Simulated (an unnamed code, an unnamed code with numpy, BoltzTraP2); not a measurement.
# How the level of theory moves the band edges of Ba2SeO (invented, CuAu-ordered zincblende type), part 2 of 2

Aim: how much do the gap and the masses of Ba2SeO (invented, CuAu-ordered zincblende type) depend on the level of theory, and what does each level cost? The cell was relaxed beforehand at this level; its volume lies 17.1 % under that of the starting entry.

unnamed code; DFT PBE, scalar-relativistic, plane waves, PAW (the session's first sound run).

So far, gap on the ground-state mesh (eV): step 2 (tight relaxation, PBE) 1.84; step 3 (curvature at the band edges, PBE) 1.84; step 4 (self-consistent run, PBE with spin–orbit coupling, PBE spin-orbit) 1.81; step 5 (curvature at the band edges, PBE with spin–orbit coupling, PBE spin-orbit) 1.81.

**6. Ground state, BLYP**

This step: DFT BLYP, scalar-relativistic, plane waves, PAW (unnamed code).

File input.yaml:

```yaml
crystal:
  lattice:
    - [4.6786248088, 0.0, 0.0]
    - [0.0, 4.6786248088, 0.0]
    - [0.0, 0.0, 6.4910753889]
  atoms:
    - { symbol: O, position: [0.0, 0.0, 0.0] }
    - { symbol: Se, position: [0.5, 0.5, 0.5] }
    - { symbol: Ba, position: [0.0, 0.5, 0.1868925938] }
    - { symbol: Ba, position: [0.5, 0.0, 0.8131074062] }
kpoints:
  mp_grid: { grid: [6, 6, 4] }
hamiltonian:
  xc: blyp
scf:
  occupations: { method: gaussian, width: 0.01 }
output:
  forces: true
  stress: true
  eigenvalues: true
  populations: true
  write_density: true
  write_potential: true
  elf: true
  volumetric_format: npy
```

The run is started by

```
$ dft run input.yaml --threads 2 --pin off --max-ram 5120MiB --backend cpu --events-out ev --progress --plain --runs-dir out
```

Numbers of over 12 decimals in the logs are rounded to 6 here.

What it wrote:

```text
[...]
Crystal: 4 atoms, lattice volume = 142.087 Å³
Basis set: ecut = 420 eV, 2765 PW (Γ), exchange–correlation on 64×64×90 points (8 copies of the dense FFT grid, shifted against one another)
Bands: 26, of which v1, the nominal top of the filled ones, is band 21 counted from 1 (20 counted from 0)
Symmetry: 8 space group operations
[...]
k-points: 30 of 144 (time reversal used)
[...]
k-point 2: bands = [... 17 lower, 4.5912, 4.5912, 5.0494, 5.0494, 8.4945, 9.1001, 9.6949, 10.2542, ... 1 higher]
  k-point 29: bands = [... 17 lower, 4.7326, 4.7326, 4.9442, 5.1614, 8.4884, 8.9763, 8.9763, 9.0720, ... 1 higher]
--- Löwdin populations: 4 sites ---
  site symbol       q [e]
     0      O      7.3724
     1     Se     17.2838
     2     Ba      8.3147
     3     Ba      8.3147
  spilling = 0.017012 (of n_electrons = 42.000000)
[key lines of the parts left out:]
SCF converged after 8 iterations
Free energy (F): -17992.610498 eV
Fermi energy:    6.257587 eV
P = ⅓ Tr σ = 1.6878 GPa (16.878 kbar)
```

It took 4.9 s on 2 threads of Intel Xeon Platinum 8488C (Sapphire Rapids), shared host; peak memory 0.48 GiB.

This step gave:

```
free energy                         : -17992.6105 eV
pressure                            : 1.688 GPa
energy per atom                     : -4498.1526 eV
gap on the ground-state mesh        : 1.887 eV
direct gap on the ground-state mesh : 1.887 eV
```

Between step 3 and this run (BLYP and other band count) the value for the gap on the ground-state mesh moves from 1.84 eV to 1.89 eV.

**7. Curvature at the band edges, BLYP**

Against step 3, at the same geometry, the functional changes.

input.yaml, the sections that differ from step 6:

```yaml
scf:
  occupations: { method: gaussian, width: 0.01 }
  n_extra_bands: 10
output:
  eigenvalues: true
  eigenstates:
    kpoints:
      - [0.0, 0.0, 0.0]
      - [0.00595701, 0.0, 0.0]
      - [0.0, 0.00595701, 0.0]
      - [0.0, 0.0, 0.008264694]
      - [0.004212242, 0.004212242, 0.0]
      - [0.004212242, -0.004212242, 0.0]
      - [0.004212242, 0.0, 0.005844021]
      - [0.004212242, 0.0, -0.005844021]
      [... 151 more points cut here ...]
checkpoint:
  read: start.run
  write: ck
  compress: false
  write_wavefunctions: false
  write_every: 100000
# crystal, kpoints, hamiltonian: as in step 6
```

Total energies of two functionals don't compare.

What it wrote:

```text
[...]
Crystal: 4 atoms, lattice volume = 142.087 Å³
Basis set: ecut = 420 eV, 2765 PW (Γ), exchange–correlation on 64×64×90 points (8 copies of the dense FFT grid, shifted against one another)
Bands: 31, of which v1, the nominal top of the filled ones, is band 21 counted from 1 (20 counted from 0)
Symmetry: 8 space group operations
[...]
k-points: 30 of 144 (time reversal used)
[...]
--- Band table (eV; the first three rows and the last of 30) ---
  k-point 0: bands = [... 17 lower, 4.4046, 4.4046, 5.3139, 5.3139, 7.2012, 8.6196, 9.5010, 10.3529, ... 6 higher]
  k-point 1: bands = [... 17 lower, 4.4812, 4.4812, 5.1975, 5.1975, 7.7780, 8.7442, 9.7659, 10.4370, ... 6 higher]
  k-point 2: bands = [... 17 lower, 4.5911, 4.5911, 5.0493, 5.0493, 8.4945, 9.1001, 9.6948, 10.2542, ... 6 higher]
  k-point 29: bands = [... 17 lower, 4.7325, 4.7325, 4.9442, 5.1614, 8.4884, 8.9763, 8.9763, 9.0720, ... 6 higher]
[key lines of the parts left out:]
SCF converged after 2 iterations
Free energy (F): -17992.610498 eV
Fermi energy:    6.257570 eV
```

The job ended after 20 s (2 threads; peak memory 0.67 GiB).

This step gave:

```yaml
gap: 1.887 eV
least_direct_gap_at_the_extrema: 1.887 eV
```

Principal masses from central differences at 0.008 and 0.03 1/Å; none where several bands meet, where no mass tensor could be fitted or where the gap at the point is too small for a parabola. Band extrema:

```
      band     point      k1      k2  k3  valleys in the zone  degeneracy  E - E_VBM (eV)  direct gap there (eV)  m1 (m_e)  m2 (m_e)  m3 (m_e)  DOS mass of one valley (m_e)  conductivity mass (m_e)  non-parabolicity (1/eV)
conduction         Γ       0       0   0                    1           1           1.887                  1.887     0.323     0.482     0.482                         0.422                    0.414                        -
   valence         Γ       0       0   0                    1           2               0                  1.887         -         -         -                             -                        -                        -
   valence  Γ-M 0.82  0.4099  0.4099   0                    4           1         -0.1291                  3.202      1.97      4.07      5.04                          3.43                     3.15                        -
```

The gap goes from 1.84 eV at the first level to 1.89 eV.

**8. The levels side by side**

This step: a comparison of the levels above (unnamed code with numpy post-processing).

Conductivity masses. Electrons: from the curvature at the edge. Holes: thermal values at 300 K, over all valleys and branches. CPU times add up the ground-state, band and mass runs of each level on shared hosts; where the first level's ground state is a relaxation, they do not compare like with like.

```
                        level  gap (eV)  VBM  CBM  electron conductivity mass (mₑ)  hole conductivity mass (mₑ)  CPU (s)
                     PBE, PAW     1.843    Γ    Γ                            0.409                         2.22      165
PBE, spin-orbit coupling, PAW     1.815    Γ    Γ                             0.41                         2.52      748
                    BLYP, PAW     1.887    Γ    Γ                            0.414                         2.14      117
```

**9. Results**

* PBE, PAW: gap 1.84 eV, Γ to Γ, electron conductivity mass 0.409 mₑ
* PBE, spin-orbit coupling, PAW: gap 1.81 eV, Γ to Γ, electron conductivity mass 0.41 mₑ
* BLYP, PAW: gap 1.89 eV, Γ to Γ, electron conductivity mass 0.414 mₑ

What this shows: The electron mass moves less than the gap (0.41 to 0.41 mₑ), so the choice among these levels matters little for it. Spin–orbit coupling changes the gap by -0.03 eV. The widest gap comes from a level without spin–orbit coupling, which acts on the edges that have heavy-atom p or d character. Every level here is semilocal, and such functionals tend to give gaps that are too small, so their spread is no measure of the error. All levels share one cell, so the differences come from the level of theory, with the cutoffs and files that go with it.

[Launcher and loader lines and one remark on files are left out of these logs.]

[Logs are printed without paths, hosts, clocks, repeated set-up lines and the standing remarks that a program may print on its own settings, such as how far it seeks lower states.]

[Hosts, paths, dates, database ids (printed as entryN), source tags and the programs' standing remarks are cut or masked in the printed files.]
